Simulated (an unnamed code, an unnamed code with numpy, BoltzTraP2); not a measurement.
# Band extrema and thermoelectric coefficients of KZnCl3 (invented, perovskite type), part 2 of 2

How do electrons and holes move in KZnCl3 (invented, perovskite type)? Find the band edges, their curvature and the transport coefficients against doping.

unnamed code; DFT PBEsol, scalar-relativistic, plane waves, PAW.

So far, gap on the ground-state mesh (eV): step 2 (a first look on a coarse mesh) 1.08; step 3 (relaxing cell and atoms, k-mesh 6×6×6, smearing width 0.02 eV) 1.54; step 7 (k-mesh 6×6×6, smearing width 0.01 eV, other band count) 1.54.

### 8. Boltzmann transport at constant relaxation time

The bands are interpolated by star functions and summed on a fine mesh. With rigid bands and one relaxation time τ, the Seebeck coefficient is free of τ and the conductivities scale with it.

This step: DFT PBEsol, scalar-relativistic, plane waves, PAW (unnamed code with numpy post-processing).

This step gave:

```yaml
hole_density_of_states_mass_at_300_k: 8.63 m_e, all valleys
electron_density_of_states_mass_at_300_k: 0.224 m_e, all valleys; rough where light
gap_used: 1.541 eV
```

Rigid bands, constant relaxation time; rows that the mesh does not resolve are left out; x, y and z agree. Transport, by row, the first 40 of 45 rows:

```
T (K)  doping (cm^-3, + holes)  mu - E_VBM (eV)  S x (uV/K)  sigma/tau x (1/(Ω m s))  kappa_e/tau x (W/(m K s))  S² sigma/tau x (W/(m K² s))  R_H, B along z (cm³/C)  Lorenz number (1e-8 V²/K²)  conductivity mass (m_e)  minority/majority carriers  mean S with tau ~ 1/DOS (uV/K)
  300                 -1.00e21            2.711         -10                  7.30e19                    5.23e14                       7.33e9                -0.00611                        2.39                    0.386                    1.80e-46                            -3.6
  300                 -3.00e20            2.141       -19.4                  2.68e19                    1.94e14                      1.01e10                 -0.0207                        2.41                    0.315                    2.30e-36                           -14.4
  300                 -1.00e20            1.854       -34.4                  1.01e19                    7.34e13                      1.20e10                 -0.0626                        2.41                    0.278                    4.60e-31                           -19.4
  300                 -3.00e19            1.687       -70.6                  3.35e18                    2.27e13                      1.67e10                  -0.208                        2.25                    0.252                    9.70e-28                           -42.4
  300                 -3.00e18            1.554      -213.4                  3.60e17                    2.09e12                      1.64e10                   -2.08                        1.93                    0.235                    1.60e-24                          -171.7
  300                 -1.00e18            1.519      -302.2                  1.21e17                    6.82e11                      1.11e10                   -6.26                        1.88                    0.233                    1.90e-23                          -257.1
  300                 -1.00e17            1.457      -497.9                  1.21e16                    6.75e10                       3.01e9                   -62.6                        1.85                    0.232                    2.10e-21                          -450.9
  300                  1.00e17           0.2264       981.9                  1.66e15                     8.34e9                       1.60e9                    51.4                        1.67                     1.69                    2.20e-21                           944.3
  300                  1.00e18           0.1669       783.5                  1.66e16                    8.34e10                      1.02e10                    5.14                        1.67                     1.69                    2.20e-23                           745.9
  300                  3.00e18           0.1384       688.9                  4.99e16                    2.50e11                      2.37e10                    1.71                        1.67                     1.69                    2.40e-24                           651.3
  300                  1.00e19           0.1072       585.2                  1.66e17                    8.34e11                      5.69e10                   0.514                        1.67                     1.69                    2.20e-25                           547.9
  300                  3.00e19           0.0786       490.7                  4.99e17                    2.50e12                      1.20e11                   0.171                        1.67                     1.69                    2.40e-26                             454
  300                  1.00e20           0.0466       387.5                  1.66e18                    8.36e12                      2.50e11                  0.0514                        1.67                     1.69                    2.10e-27                             353
  300                  3.00e20           0.0158       294.3                  5.00e18                    2.52e13                      4.33e11                  0.0171                        1.68                     1.69                    2.10e-28                           265.3
  300                  1.00e21          -0.0238       194.6                  1.67e19                    8.62e13                      6.34e11                 0.00512                        1.72                     1.68                    1.40e-29                           178.9
  600                 -3.00e20            2.137       -36.3                  2.67e19                    3.81e14                      3.52e10                 -0.0207                        2.38                    0.317                    6.70e-18                           -18.1
  600                 -1.00e20            1.846       -67.8                  1.01e19                    1.37e14                      4.63e10                 -0.0625                        2.27                     0.28                    5.60e-15                           -39.7
  600                 -3.00e19            1.671      -128.7                  3.27e18                    4.07e13                      5.42e10                  -0.208                        2.07                    0.258                    5.50e-13                           -87.1
  600                 -1.00e19            1.575      -205.3                  1.13e18                    1.32e13                      4.76e10                  -0.626                        1.95                     0.25                    1.10e-11                          -158.9
  600                 -3.00e18            1.498      -301.6                  3.44e17                    3.88e12                      3.12e10                   -2.09                        1.88                    0.246                    1.60e-10                          -252.7
  600                 -1.00e18            1.437        -394                  1.15e17                    1.29e12                      1.79e10                   -6.26                        1.86                    0.245                     1.50e-9                          -344.2
  600                 -1.00e17            1.316      -591.4                  1.15e16                    1.28e11                       4.03e9                   -62.6                        1.85                    0.245                     1.60e-7                          -541.1
  600                  1.00e17            0.506        1045                  1.67e15                    1.41e10                       1.83e9                    49.3                        1.41                     1.69                     1.60e-7                            1032
  600                  1.00e18           0.3869       846.6                  1.67e16                    1.41e11                      1.20e10                    4.93                        1.41                     1.69                     1.60e-9                           834.1
  600                  3.00e18           0.3301         752                  5.02e16                    4.24e11                      2.84e10                    1.64                        1.41                     1.69                    1.80e-10                           739.4
  600                  1.00e19           0.2678       648.2                  1.67e17                    1.41e12                      7.02e10                   0.493                        1.41                     1.69                    1.60e-11                           635.7
  600                  3.00e19           0.2108       553.5                  5.02e17                    4.25e12                      1.54e11                   0.164                        1.41                     1.69                    1.80e-12                           541.2
  600                  1.00e20           0.1478       449.8                  1.67e18                    1.42e13                      3.38e11                  0.0493                        1.41                     1.69                    1.60e-13                           437.8
  600                  3.00e20           0.0889       355.2                  5.02e18                    4.28e13                      6.33e11                  0.0164                        1.42                     1.69                    1.70e-14                             344
  600                  1.00e21           0.0192       251.6                  1.67e19                    1.46e14                      1.06e12                 0.00489                        1.45                     1.68                    1.30e-15                           242.8
  900                 -3.00e20            2.129       -54.1                  2.65e19                    5.52e14                      7.74e10                 -0.0208                        2.32                    0.319                    1.20e-11                           -25.3
  900                 -1.00e20            1.832       -98.3                  9.90e18                    1.92e14                      9.56e10                 -0.0626                        2.16                    0.285                     1.70e-9                           -60.1
  900                 -3.00e19            1.643      -172.7                  3.18e18                    5.68e13                      9.48e10                  -0.209                        1.98                    0.266                     6.40e-8                          -124.8
  900                 -1.00e19            1.526      -256.5                  1.09e18                    1.86e13                      7.15e10                  -0.627                         1.9                    0.259                     8.70e-7                          -205.1
  900                 -3.00e18            1.421        -356                  3.30e17                    5.54e12                      4.18e10                   -2.09                        1.87                    0.257                     1.10e-5                          -303.2
  900                 -1.00e18            1.332      -449.4                  1.10e17                    1.85e12                      2.23e10                   -6.27                        1.86                    0.256                     1.00e-4                          -396.1
  900                 -1.00e17            1.153      -643.1                  1.12e16                    2.55e11                       4.62e9                   -61.9                        2.54                    0.255                        0.01                          -592.9
  900                  1.00e17           0.7997       934.3                  1.76e15                    4.61e11                       1.54e9                    15.1                        29.1                     1.62                       0.011                          -830.4
  900                  1.00e18           0.6219       875.9                  1.63e16                    2.36e11                      1.25e10                    4.75                        1.61                     1.73                     1.10e-4                           642.2
  900                  3.00e18           0.5367       782.6                  4.88e16                    5.80e11                      2.99e10                     1.6                        1.32                     1.73                     1.20e-5                           744.9
```

Mean of the diagonal. Seebeck coefficient against p-type doping:

```
p-type doping (cm^-3)  300 K (μV/K)  600 K (μV/K)  900 K (μV/K)
               1.0e17           982          1045           934
               1.0e18           784           847           876
               3.0e18           689           752           783
               1.0e19           585           648           679
               3.0e19           491           554           584
               1.0e20           388           450           480
               3.0e20           294           355           386
               1.0e21           195           252           282
```

The density of states has structure finer than the step of the table below, so its rows give means over 0.2 eV, whole bins alone (the curve runs from -1.5 to 3.04 eV). Peaks (eV: height): -1.42: 5.48, -1.10: 9.80, -0.80: 8.52, -0.52: 9.62.

The density of states by energy, zero at the valence-band maximum; means over each step:

energy (eV), density of states (states/eV/cell) and a bar:
```
     -1.4       4.38 ###############
     -1.2       4.37 ###############
     -1.0       7.40 #########################
     -0.8       7.41 #########################
     -0.6       9.04 ##############################
     -0.4       7.24 ########################
     -0.2       5.91 ####################
      0.0       2.33 ########
      0.2       0.00 
      0.4       0.00 
      0.6       0.00 
      0.8       0.00 
      1.0       0.00 
      1.2       0.00 
      1.4       0.00 
      1.6       0.02 
      1.8       0.05 
      2.0       0.08 
      2.2       0.11 
      2.4       0.14 
      2.6       0.17 #
      2.8       0.20 #
```

Settings: bands on 10×10×10 points, 416 star functions (5 a point), sums on 70×70×70; no shift of the gap.

The thermal density-of-states mass of electrons, 0.22 mₑ, agrees with 0.23 mₑ from the curvature and the valley count.

### 9. The same bands in BoltzTraP2

BoltzTraP2 reads the same dense bands, as an independent check.

This step: DFT PBEsol, scalar-relativistic, plane waves, PAW; rigid bands, constant relaxation time (BoltzTraP2 26.3.1).

Command:

```console
> btp2 -vv -n 4 interpolate -m 5 -e -0.1 -E 0.1 boltztrap.boltztrap
> btp2 -vv -n 4 integrate interpolation.bt2 300:1000:300
```

Run time: 4.7 s. Hardware: 4 threads of Intel Xeon Platinum 8259CL at 2.50GHz (Skylake/Cascade Lake), shared host; peak memory 0.55 GiB; 5.1 s of CPU time.

Resolved: 1.6 or more steps of the interpolation mesh to the thermal or Fermi wavevector, and some 400 points in the thermal shell; interpolated between the rows of .condtens and .halltens to the stated doping; x, y and z agree. Transport, by row:

```
T (K)  doping (cm^-3, + holes)  mu - E_VBM (eV)  S x (uV/K)  sigma/tau x (1/(Ω m s))  kappa_e/tau x (W/(m K s))  R_H xyz, B along z (cm³/C)  resolved by the mesh
  300                 -1.00e21            2.712        -7.9                  6.41e19                    5.39e14                    -0.00718                    no
  300                 -3.00e20            2.133        14.8                  2.59e19                    1.76e14                     -0.0218                    no
  300                 -1.00e20            1.855       -28.9                  1.07e19                    6.93e13                     -0.0589                    no
  300                 -3.00e19            1.686       -66.5                  3.64e18                    1.94e13                      -0.191                    no
  300                 -1.00e19            1.606        -124                  1.15e18                    8.05e12                      -0.639                    no
  300                 -1.00e18            1.521      -308.3                  1.27e17                    5.97e11                       -5.95                    no
  300                  1.00e18           0.1677       782.7                  1.63e16                    8.42e10                        5.22                   yes
  300                  1.00e19           0.1081       584.5                  1.63e17                    8.47e11                       0.521                   yes
  300                  3.00e19           0.0794         490                  4.90e17                    2.54e12                       0.174                   yes
  300                  1.00e20           0.0473         387                  1.63e18                    8.49e12                      0.0521                   yes
  300                  3.00e20           0.0164       294.2                  4.92e18                    2.56e13                      0.0173                   yes
  300                  1.00e21          -0.0235       195.4                  1.66e19                    8.67e13                     0.00513                   yes
  600                 -1.00e21            2.709       -19.7                  6.99e19                    1.12e15                    -0.00644                   yes
  600                 -3.00e20            2.134       -27.6                  2.59e19                    3.96e14                     -0.0215                    no
  600                 -1.00e20            1.847       -69.2                  1.01e19                    1.37e14                      -0.062                    no
  600                 -3.00e19            1.671      -125.6                  3.26e18                    4.08e13                      -0.209                    no
  600                 -1.00e19            1.575      -203.8                  1.14e18                    1.31e13                      -0.622                    no
  600                 -1.00e18            1.437      -393.1                  1.17e17                    1.26e12                       -6.17                    no
  600                  1.00e18           0.3873       846.8                  1.66e16                    1.40e11                        4.92                   yes
  600                  1.00e19           0.2682       648.5                  1.66e17                    1.41e12                       0.492                   yes
  600                  3.00e19           0.2112       553.8                  4.99e17                    4.24e12                       0.164                   yes
  600                  1.00e20           0.1482       450.1                  1.66e18                    1.42e13                      0.0491                   yes
  600                  3.00e20           0.0892       355.5                  5.00e18                    4.28e13                      0.0163                   yes
  600                  1.00e21           0.0194       251.8                  1.67e19                    1.46e14                     0.00486                   yes
  900                 -1.00e21            2.704       -28.6                  7.18e19                    1.60e15                    -0.00621                   yes
  900                 -3.00e20            2.128       -51.2                  2.62e19                    5.61e14                      -0.021                   yes
  900                 -1.00e20            1.833        -100                  9.93e18                    1.92e14                     -0.0623                    no
  900                 -3.00e19            1.643      -172.2                  3.16e18                    5.76e13                       -0.21                    no
  900                 -1.00e19            1.526      -255.5                  1.09e18                    1.88e13                      -0.627                   yes
  900                 -1.00e18            1.333      -448.4                  1.11e17                    1.85e12                       -6.25                   yes
  900                  1.00e18           0.6222       875.9                  1.62e16                    2.33e11                        4.72                   yes
  900                  1.00e19           0.4435       679.1                  1.62e17                    1.88e12                       0.476                   yes
  900                  3.00e19           0.3581       584.5                  4.87e17                    5.63e12                       0.159                   yes
  900                  1.00e20            0.264       480.7                  1.62e18                    1.88e13                      0.0476                   yes
  900                  3.00e20           0.1768       385.9                  4.87e18                    5.67e13                      0.0158                   yes
  900                  1.00e21           0.0762       281.8                  1.62e19                    1.92e14                     0.00472                   yes
```

Where its mesh resolves the carriers it lies within 3 µV/K of the own sums, in the mean over directions.

### 10. Results

```json
{"gap": "1.541 eV, indirect", "valence-band maximum": "R", "conduction-band minimum": "Γ", "electron masses (mₑ)": "0.225, 0.225, 0.225", "hole masses along [100], from the top branch down (mₑ)": "27.1, 0.776, 0.776", "hole masses along [111], from the top branch down (mₑ)": "1.94, 1.1, 1.1", "Seebeck coefficient at 300 K, p-type 1e19 cm⁻³ (x, y, z)": "585, 585, 585 µV/K"}
```

In words: KZnCl3 (invented, perovskite type) has an indirect gap of 1.54 eV at this level, from R to Γ, with conductivity masses of 0.23 mₑ (from the curvature) for electrons and 1.7 mₑ (thermal average) for holes. The conduction valley is nearly isotropic. The valence top is 3-fold degenerate, so holes have several branches whose masses depend on direction. At 1e20 cm⁻³ and 300 K the power factor over τ is larger for holes, by a factor of 21; equal relaxation times are assumed, which favours heavy bands. BoltzTraP2 and the finer own interpolation differ by 0 µV/K in the median over 21 shared points, 3 at most. Between 1e17 and 1e18 cm⁻³ the Seebeck coefficient of holes falls by 198 µV/K, the (k/e) ln 10 = 198 µV/K a decade of a non-degenerate gas. Semilocal functionals usually give gaps that are too small, and light masses that are too light along with them. The structure was built on a prototype and is not known to exist; its stability against other structures was not tested. Without spin–orbit coupling the valence top is threefold; the coupling would split off one band and change the heavy-hole masses.

[Launcher and loader lines and one remark on files are left out of these logs.]

[Logs are printed without paths, hosts, clocks, repeated set-up lines and the standing remarks that a program may print on its own settings, such as how far it seeks lower states.]

[Hosts, paths, dates, database ids (printed as entryN), source tags and the programs' standing remarks are cut or masked in the printed files.]
